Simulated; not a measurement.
**Cd3SeS2 (S on 67 % of the Se sites, one arrangement): unfolded bands**

How much of the parent's band structure survives the second element in Cd3SeS2 (S on 67 % of the Se sites, one arrangement)?

Program: an electronic-structure code. Level of theory: DFT, PBE, plane-wave PAW, default files, scalar-relativistic, in the first sound run; inputs show where later runs differ. Results are calculated unless marked as measured.

The structure was built from a prototype and need not be the compound's stable phase.

## Step 1: Set-up

It takes space group C2/m (No. 12, monoclinic). The conventional cell has a = 6.818 Å, b = 11.809 Å, c = 6.818 Å, α = 90.00°, β = 109.47°, γ = 90.00°. Nearest to Cd lie 4 S at 2.78 Å and 2 Se at 2.78 Å. Nearest to Cd lie 2 Se at 2.78 Å and 4 S at 2.78 Å. S has 6 Cd at 2.78 Å nearest. Nearest to Se lie 6 Cd at 2.78 Å. Nearest to S lie 6 Cd at 2.78 Å. Nearest to S lie 6 Cd at 2.78 Å. It derives from CdSe. How the cell was made: substitutional alloy; site: Se; solute: S; fraction 0.6667; sites picked by the rule 'random', which a small cell need not show; lattice typed at the start. Farther neighbours and most contacts between anions are not listed.

## Step 2: Relaxing the atoms

Atoms near a foreign or missing neighbour move off the ideal sites, so they are relaxed first.

File input.yaml:

```yaml
crystal:
  lattice:
    - [2.7834225, -2.7834225, -5.566845]
    - [2.7834225, 5.566845, 2.7834225]
    - [2.7834225, -2.7834225, 5.566845]
  atoms:
    - { symbol: Cd, position: [0.6666666667, 0.3333333333, 0.0] }
    - { symbol: Cd, position: [0.5, 0.0, 0.5] }
    - { symbol: Cd, position: [0.8333333333, 0.6666666667, 0.5] }
    - { symbol: Cd, position: [0.0, 0.0, 0.0] }
    - { symbol: Cd, position: [0.3333333333, 0.6666666667, 0.0] }
    - { symbol: Cd, position: [0.1666666667, 0.3333333333, 0.5] }
    - { symbol: S, position: [0.75, 0.0, 0.25] }
    - { symbol: Se, position: [0.5833333333, 0.6666666667, 0.75] }
    - { symbol: Se, position: [0.9166666667, 0.3333333333, 0.75] }
    - { symbol: S, position: [0.0833333333, 0.6666666667, 0.25] }
    - { symbol: S, position: [0.4166666667, 0.3333333333, 0.25] }
    - { symbol: S, position: [0.25, 0.0, 0.75] }
kpoints:
  mp_grid: { grid: [6, 6, 6] }
scf:
  occupations: { method: fermi_dirac, width: 0.05 }
  n_extra_bands: 14
hamiltonian:
  xc: pbe
  pseudopotentials: { kind: paw }
output:
  forces: true
relax:
  f_tol: 0.04
  max_steps: 40
```

The run is started by

```
> dft run input.yaml --threads 8 --pin off --max-ram 12288MiB --backend cpu --events-out ev --progress --plain --runs-dir out
```

Numbers of over 12 decimals in the logs are rounded to 6 here.

What it wrote:

```text
scf.n_extra_bands = 14 over 88 filled bands (N_el = 176.0): the run solves 102 bands
Engine: dft, x86_64-unknown-linux-gnu
Pseudopotentials: kind: paw
Pseudopotential: Cd, paw, valence charge 20, recommended cutoff 420 eV (normal), Cd.paw
Pseudopotential: S, paw, valence charge 6, recommended cutoff 420 eV (normal), S.paw
Pseudopotential: Se, paw, valence charge 16, recommended cutoff 420 eV (normal), Se.paw
Functional definition: PBE
  parameter kappa = 0.804
  parameter beta = 0.066725
  exchange = pbe_x(kappa = kappa, mu = beta*pi^2/3)
  correlation = pbe_c(beta = beta)
Crystal: 12 atoms, lattice volume = 258.773 Å³
Basis set: ecut = 420 eV, 5057 PW (Γ), exchange–correlation on 96×96×96 points (8 copies of the dense FFT grid, shifted against one another)
Bands: 102, of which v1, the nominal top of the filled ones, is band 88 counted from 1 (87 counted from 0)
Symmetry: 4 space group operations
Space group: C2/m (ITA 12), of the structure as read, at distance tolerance 6.4e-5 Å
k-points: 68 of 216
Non-local potential: Cd, projectors of the file, l = 0: 3, l = 1: 2, l = 2: 2, l = 3: 1
Non-local potential: S, projectors of the file, l = 0: 2, l = 1: 2, l = 2: 2
Non-local potential: Se, projectors of the file, l = 0: 2, l = 1: 2, l = 2: 3, l = 3: 1
PAW form: soft (Blöchl's): semilocal exchange-correlation on the pseudo side does not see the compensation charge
PAW one-centre angular grid: Cd, 590 points (default); XC on 64 Gauss nodes
PAW one-centre angular grid: S, 110 points (default); XC on 64 Gauss nodes
PAW one-centre angular grid: Se, 590 points (default); XC on 64 Gauss nodes
Initial density: superposition of atomic densities (neutral atoms: chi_scale 0, normalization atom), corrected by the library's trained network
Initial wavefunctions: pseudopotential atomic-orbital guess
Functional: x = pbe(κ = 0.804, μ = 0.219515), c = pbe(β = 0.066725)
SCF iter   1: F=—  HF=-64079.066557 eV  |F-HF|=—  |Δ(HF+E_count)|=         —  Δρ=9.92e-4  dr2=2.96e-3  ethr=1.77e-3  ⟨swp⟩=5.5  Hψ=22775  notcnv=0  defer=66
preconditioner: auto → Resta (q_TF=auto, 2.559 Å⁻¹)  ε∞=5.7  [insulator: Δε(μ)=0.445 eV  Ē_g=11.045 eV  σ=0.050 eV  W_gap=0.91  n_scr=76 (ndim 8)  ℏωp=24.0 eV  f_vac=0.014  D(μ)=0.54/eV (n_scr^D=0)  ε∞_Penn≈5.7]
SCF iter   2: F=—  HF=-64079.068717 eV  |F-HF|=—  |Δ(HF+E_count)|=   2.16e-3  Δρ=4.81e-4  dr2=7.19e-4  ethr=1.68e-6  ⟨swp⟩=2.0  Hψ=11686  notcnv=0  defer=243
SCF iter   3: F=—  HF=-64079.069018 eV  |F-HF|=—  |Δ(HF+E_count)|=   3.00e-4  Δρ=1.84e-4  dr2=1.08e-4  ethr=4.08e-7  ⟨swp⟩=2.0  Hψ=10794  notcnv=0  defer=243
iter 4 did not close the SCF: its close was put off for the readings that it lacked (scf_convergence_deferred on its scf_iter line)
SCF iter   4: F=-64079.069063 eV  HF=-64079.069058 eV  |F-HF|=5.00e-6  |Δ(HF+E_count)|=   4.02e-5  Δρ=6.32e-5  dr2=1.37e-5  ethr=6.13e-8  ⟨swp⟩=2.0  Hψ=10794  notcnv=0  defer=243
iter 5 did not close the SCF: its close was put off for the readings that it lacked (scf_convergence_deferred on its scf_iter line)
SCF iter   5: F=-64079.069066 eV  HF=-64079.069065 eV  |F-HF|=4.62e-7  |Δ(HF+E_count)|=   7.39e-6  Δρ=2.09e-5  dr2=1.18e-6  ethr=7.79e-9  ⟨swp⟩=2.0  Hψ=10794  notcnv=0  defer=243
SCF iter   6: F=-64079.069066 eV  HF=-64079.069066 eV  |F-HF|=1.37e-7  |Δ(HF+E_count)|=   6.94e-7  Δρ=7.80e-6  dr2=1.48e-7  ethr=6.69e-10  ⟨swp⟩=2.0  Hψ=17762  notcnv=0
SCF 1 converged in 6 iterations: F = -64079.069066 eV  dr2 = 1.48e-7
  greatest PAW one-centre occupation: 1.000 electrons in one spin orbital (limit 2), on the Cd atom at site 5 (counted from 0), in its partial waves of l = 0
relax step   1: F+E_penalty+E_count = -64079.06906591 eV  Δ(F+E_penalty+E_count) = +0.000e0 eV  max|allowed force component| = 3.237e-1 eV/Å  Δτ_max = 0.0000 Å  (6 SCF iters, dr2 threshold 4.00e-5 eV, accepted)
Initial density: handed on by an earlier stage of this run
Initial wavefunctions: those handed on with the density
iter 1 solved again at ethr=1.27e-4 eV; its pass at ethr=3.10e-3 eV (dr2=2.23e-1 eV) is discarded
SCF iter   1: F=—  HF=-64079.091035 eV  |F-HF|=—  |Δ(HF+E_count)|=         —  Δρ=1.17e-2  dr2=2.24e-1  ethr=1.27e-4  ⟨swp⟩=1.0  Hψ=26566  notcnv=0  defer=247
preconditioner: auto → Resta (q_TF=auto, 2.559 Å⁻¹)  ε∞=5.7  [insulator: Δε(μ)=0.336 eV  Ē_g=11.049 eV  σ=0.050 eV  W_gap=0.85  n_scr=76 (ndim 8)  ℏωp=24.0 eV  f_vac=0.013  D(μ)=0.55/eV (n_scr^D=0)  ε∞_Penn≈5.7]
SCF iter   2: F=—  HF=-64079.030607 eV  |F-HF|=—  |Δ(HF+E_count)|=   6.04e-2  Δρ=5.79e-3  dr2=4.79e-2  ethr=1.27e-4  ⟨swp⟩=2.1  Hψ=10115  notcnv=0  defer=247
SCF iter   3: F=—  HF=-64079.021199 eV  |F-HF|=—  |Δ(HF+E_count)|=   9.41e-3  Δρ=1.21e-3  dr2=5.35e-3  ethr=2.72e-5  ⟨swp⟩=2.0  Hψ=10034  notcnv=0  defer=247
SCF iter   4: F=—  HF=-64079.020948 eV  |F-HF|=—  |Δ(HF+E_count)|=   2.50e-4  Δρ=4.30e-4  dr2=6.56e-4  ethr=3.04e-6  ⟨swp⟩=2.0  Hψ=10804  notcnv=0  defer=247
SCF iter   5: F=—  HF=-64079.020789 eV  |F-HF|=—  |Δ(HF+E_count)|=   1.59e-4  Δρ=1.60e-4  dr2=6.08e-5  ethr=3.73e-7  ⟨swp⟩=2.0  Hψ=10803  notcnv=0  defer=249
SCF iter   6: F=—  HF=-64079.020815 eV  |F-HF|=—  |Δ(HF+E_count)|=   2.55e-5  Δρ=6.10e-5  dr2=1.01e-5  ethr=3.46e-8  ⟨swp⟩=2.0  Hψ=10813  notcnv=0  defer=251
SCF iter   7: F=-64079.020817 eV  HF=-64079.020816 eV  |F-HF|=8.87e-7  |Δ(HF+E_count)|=   1.43e-6  Δρ=1.90e-5  dr2=8.77e-7  ethr=3.72e-9  ⟨swp⟩=4.0  Hψ=21450  notcnv=0
SCF 2 converged in 7 iterations: F = -64079.020817 eV  dr2 = 8.77e-7
relax step   2: F+E_penalty+E_count = -64079.02081694 eV  Δ(F+E_penalty+E_count) = +4.825e-2 eV  max|allowed force component| = 3.972e-1 eV/Å  Δτ_max = 0.1547 Å  (7 SCF iters, dr2 threshold 6.55e-6 eV, rejected (line search))
SCF iter   1: F=—  HF=-64079.178296 eV  |F-HF|=—  |Δ(HF+E_count)|=         —  Δρ=6.14e-3  dr2=5.99e-2  ethr=3.63e-4  ⟨swp⟩=4.5  Hψ=15626  notcnv=0  defer=490
preconditioner: auto → Resta (q_TF=auto, 2.559 Å⁻¹)  ε∞=5.7  [insulator: Δε(μ)=0.366 eV  Ē_g=11.045 eV  σ=0.050 eV  W_gap=0.86  n_scr=76 (ndim 8)  ℏωp=24.0 eV  f_vac=0.012  D(μ)=0.55/eV (n_scr^D=0)  ε∞_Penn≈5.7]
SCF iter   2: F=—  HF=-64079.161879 eV  |F-HF|=—  |Δ(HF+E_count)|=   1.64e-2  Δρ=3.08e-3  dr2=1.37e-2  ethr=3.40e-5  ⟨swp⟩=2.1  Hψ=10579  notcnv=0  defer=492
SCF iter   3: F=—  HF=-64079.159059 eV  |F-HF|=—  |Δ(HF+E_count)|=   2.82e-3  Δρ=6.15e-4  dr2=1.62e-3  ethr=7.76e-6  ⟨swp⟩=2.0  Hψ=9705  notcnv=0  defer=492
SCF iter   4: F=—  HF=-64079.158949 eV  |F-HF|=—  |Δ(HF+E_count)|=   1.09e-4  Δρ=2.07e-4  dr2=1.81e-4  ethr=9.18e-7  ⟨swp⟩=2.0  Hψ=10806  notcnv=0  defer=492
SCF iter   5: F=—  HF=-64079.158903 eV  |F-HF|=—  |Δ(HF+E_count)|=   4.65e-5  Δρ=8.57e-5  dr2=1.82e-5  ethr=1.03e-7  ⟨swp⟩=2.0  Hψ=10798  notcnv=0  defer=492
SCF iter   6: F=—  HF=-64079.158787 eV  |F-HF|=—  |Δ(HF+E_count)|=   1.16e-4  Δρ=3.18e-5  dr2=2.46e-6  ethr=1.03e-8  ⟨swp⟩=2.0  Hψ=10798  notcnv=0  defer=492
SCF iter   7: F=—  HF=-64079.158789 eV  |F-HF|=—  |Δ(HF+E_count)|=   1.69e-6  Δρ=9.26e-6  dr2=2.34e-7  ethr=1.40e-9  ⟨swp⟩=2.0  Hψ=10798  notcnv=0  defer=492
SCF iter   8: F=-64079.158789 eV  HF=-64079.158789 eV  |F-HF|=1.05e-8  |Δ(HF+E_count)|=   2.78e-7  Δρ=4.13e-6  dr2=4.14e-8  ethr=5.68e-11  ⟨swp⟩=4.0  Hψ=22319  notcnv=0
SCF 3 converged in 8 iterations: F = -64079.158789 eV  dr2 = 4.14e-8
relax step   3: F+E_penalty+E_count = -64079.15878930 eV  Δ(F+E_penalty+E_count) = -8.972e-2 eV  max|allowed force component| = 4.296e-2 eV/Å  Δτ_max = 0.0732 Å  (8 SCF iters, accepted)
SCF iter   1: F=—  HF=-64079.160576 eV  |F-HF|=—  |Δ(HF+E_count)|=         —  Δρ=5.59e-4  dr2=6.76e-4  ethr=5.24e-6  ⟨swp⟩=3.5  Hψ=13003  notcnv=0  defer=495
preconditioner: auto → Resta (q_TF=auto, 2.559 Å⁻¹)  ε∞=5.7  [insulator: Δε(μ)=0.384 eV  Ē_g=11.041 eV  σ=0.050 eV  W_gap=0.87  n_scr=76 (ndim 8)  ℏωp=24.0 eV  f_vac=0.012  D(μ)=0.54/eV (n_scr^D=0)  ε∞_Penn≈5.7]
SCF iter   2: F=—  HF=-64079.160416 eV  |F-HF|=—  |Δ(HF+E_count)|=   1.60e-4  Δρ=2.88e-4  dr2=1.74e-4  ethr=3.84e-7  ⟨swp⟩=2.0  Hψ=11251  notcnv=0  defer=495
SCF iter   3: F=—  HF=-64079.160372 eV  |F-HF|=—  |Δ(HF+E_count)|=   4.42e-5  Δρ=5.40e-5  dr2=1.35e-5  ethr=9.88e-8  ⟨swp⟩=2.0  Hψ=9681  notcnv=0  defer=495
SCF iter   4: F=—  HF=-64079.160277 eV  |F-HF|=—  |Δ(HF+E_count)|=   9.48e-5  Δρ=1.83e-5  dr2=1.47e-6  ethr=7.67e-9  ⟨swp⟩=2.0  Hψ=10802  notcnv=0  defer=495
SCF iter   5: F=—  HF=-64079.160277 eV  |F-HF|=—  |Δ(HF+E_count)|=   7.27e-7  Δρ=8.56e-6  dr2=2.05e-7  ethr=8.35e-10  ⟨swp⟩=2.0  Hψ=10795  notcnv=0  defer=495
SCF iter   6: F=-64079.160277 eV  HF=-64079.160277 eV  |F-HF|=1.38e-10  |Δ(HF+E_count)|=   8.46e-8  Δρ=2.46e-6  dr2=2.52e-8  ethr=5.68e-11  ⟨swp⟩=4.0  Hψ=21138  notcnv=0
SCF 4 converged in 6 iterations: F = -64079.160277 eV  dr2 = 2.52e-8
  greatest PAW one-centre occupation: 1.000 electrons in one spin orbital (limit 2), on the Cd atom at site 3 (counted from 0), in its partial waves of l = 0
relax step   4: F+E_penalty+E_count = -64079.16027668 eV  Δ(F+E_penalty+E_count) = -1.487e-3 eV  max|allowed force component| = 1.368e-2 eV/Å  Δτ_max = 0.0126 Å  (6 SCF iters, accepted)
SCF converged after 6 iterations
Free energy (F): -64079.160277 eV
Harris-Foulkes:  -64079.160277 eV  (|F-HF|=1.38e-10)
Internal energy: -64079.153933 eV  (E = F + TS)
E sigma→0 (E₀):  -64079.157105 eV
Entropy (-TS):   -0.006344 eV (-0.529 meV/atom)
Fermi energy:    9.973493 eV
--- Per-component energies (eV) ---
  E_band       = -3370.097941
  E_kinetic    = 3691.233566
  E_local      = -25637.103484  (includes V_loc(G=0)·N_el)
  E_nonlocal   = -871.123391
  E_hartree    = 12076.219501
  E_xc         = -1655.397862
  E_vxc        = -1873.544694  (∫ρ·V_xc dr)
  E_paw        = -30729.199271  (= ΣΔE_a)
  E_vpaw       = -2831.999686  (= ΣTr[D̂ρ^β])
  E_aug_tail   = -0.000996  (compensation charges beyond the density's cutoff)
  E_ewald      = -20953.781997
  E_smearing   = -0.006344  (= −TS)
  E_closure    = -0.000000  (closes the sum)
  Σ components = -64079.160277   (vs F -64079.160277, Δ=0.00e0)
--- Forces (eV/Å), atoms counted from 1 ---
  atom   1  Cd     0.00307779     0.00462937     0.00076139
  atom   2  Cd    -0.00346054     0.00346054    -0.00482300
  atom   3  Cd    -0.00307779    -0.00462937    -0.00076139
  atom   4  Cd     0.00346054    -0.00346054     0.00482300
  atom   5  Cd    -0.00462937    -0.00307779     0.00076139
  atom   6  Cd     0.00462937     0.00307779    -0.00076139
  atom   7  S      0.00000000    -0.00000000     0.00000000
  atom   8  Se    -0.01368198    -0.01368198     0.00000000
  atom   9  Se     0.01368198     0.01368198    -0.00000000
  atom  10  S      0.00323628     0.00323628    -0.00000000
  atom  11  S     -0.00323628    -0.00323628     0.00000000
  atom  12  S      0.00000000     0.00000000     0.00000000
  max |Σ_I F_I| component: 1.73e-18 eV/Å
--- Relaxed structure (4 steps of the walk, 3 accepted, 0 SCFs on fresh bases) ---
  F+E_penalty+E_count = -64079.16027668 eV   max|allowed force component| = 1.368e-2 eV/Å
  atoms:
    - { symbol: Cd, position: [0.660187, 0.324781, 0.00624069] }
    - { symbol: Cd, position: [0.489346, 0.0, 0.494306] }
    - { symbol: Cd, position: [0.839813, 0.675219, 0.493759] }
    - { symbol: Cd, position: [0.010654, 8.673617379884035e-19, 0.00569405] }
    - { symbol: Cd, position: [0.335406, 0.675219, 0.00624069] }
    - { symbol: Cd, position: [0.164594, 0.324781, 0.493759] }
    - { symbol: S, position: [0.750000, 0.0, 0.250000] }
    - { symbol: Se, position: [0.583013, 0.666025, 0.75] }
    - { symbol: Se, position: [0.916987, 0.333975, 0.750000] }
    - { symbol: S, position: [0.083915, 0.667829, 0.250000] }
    - { symbol: S, position: [0.416085, 0.332171, 0.250000] }
    - { symbol: S, position: [0.25, 0.0, 0.75] }
```

Wall time 32 s (8 threads of AMD EPYC 7B13 (Zen 3), shared host); peak memory 2.1 GiB.

Relaxation path:

```csv
step,energy less that of the first step (eV),largest force component (eV/Å)
1,0.0000,0.3237
2,0.0482,0.3972
3,-0.0897,0.0430
4,-0.0912,0.0137
```

Relaxation step 2 was tried and not accepted.

The run keeps the 4 symmetry operations that it works with, so distortions that break them were not tested.

The atoms that moved most (Å):

| atom | dx | dy | dz | length |
| --- | --- | --- | --- | --- |
| Cd3 | 0.024 | 0.047 | -0.047 | 0.071 |
| Cd1 | -0.024 | -0.047 | 0.047 | 0.071 |
| Cd6 | -0.047 | -0.024 | -0.047 | 0.071 |
| Cd5 | 0.047 | 0.024 | 0.047 | 0.071 |
| Cd4 | 0.046 | -0.046 | -0.028 | 0.070 |
| Cd2 | -0.046 | 0.046 | 0.028 | 0.070 |
| S10 | 0.005 | 0.005 | 0.000 | 0.007 |
| S11 | -0.005 | -0.005 | 0.000 | 0.007 |

This step gave:

```yaml
free_energy: -64079.1603 eV
energy_at_zero_smearing: -64079.1571 eV
smearing_term_ts: 0.006344 eV
fermi_energy: 9.973 eV
symmetry_operations: 4
```

The relaxation ends 7.6 meV an atom lower, with a largest force component of 0.014 eV/Å.

[end of part 1 of 3]

[Logs are printed without paths, hosts, clocks, repeated set-up lines and the standing remarks that a program may print on its own settings, such as how far it seeks lower states.]

[Hosts, paths, dates, database ids (printed as entryN), source tags and the programs' standing remarks are cut or masked in the printed files.]

[Maps of the electrostatic potential energy from the program leave out the sawtooth potential of an applied field or a dipole correction, so their vacuum need not be flat; work functions include it.]
